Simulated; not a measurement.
Computed results, one entry a study.

1T-ZrS2 bilayer (AA) in a perpendicular field. The cell holds 6 atoms: 4 S and 2 Zr. Its edges and angles: a = 3.431 Å, b = 3.431 Å, c = 26.366 Å, α = 90.0°, β = 90.0°, γ = 120.0°. Regions: layer 1: 1T-ZrS2, 3 atoms (2 S and 1 Zr); layer 2: 1T-ZrS2, 3 atoms (2 S and 1 Zr). Vacuum lies along c. The calculation used plane-wave DFT, RPBE-D3(BJ), built-in PAW (and 3 further levels or steps), with cutoff 420 eV, 18×18×1 k-mesh, smearing width 0.05 eV, 2 layers, stack 1T-ZrS2 bilayer (AA) in one of its runs. The gap without field is 0.313 eV and the ionisation energy, upper face is 5.85 eV. The electron affinity, upper face is 5.53 eV, the equivalent conductor thickness, atoms held is 9.86 Å and the equivalent conductor thickness, atoms relaxed is 10.0 Å. It took 12 runs, 9.6 min in all on 4 threads of Arm Neoverse N1, shared host (the runs of this entry). The induced dipole equals that of a perfect conductor 9.86 Å thick, while the outer atoms lie 8.37 Å apart; an out-of-plane ε follows only once a thickness t is chosen, by 1 − 1/ε = 9.86 Å / t. The gap goes from 0.31 eV to 0.23 eV at 0.5 V/Å. The program's warnings: xc potential rough in thin density. Semilocal functionals give gaps that are too small, and excitons are not included. The field series itself is without spin-orbit coupling. RPBE with D3(BJ) overbinds, and the relaxed cell is some per cent too small.

[Hosts, paths, dates, database ids (printed as entryN), source tags and the programs' standing remarks are cut or masked in the printed files.]

[Maps of the electrostatic potential energy from the program leave out the sawtooth potential of an applied field or a dipole correction, so their vacuum need not be flat; planar profiles and work functions include it.]
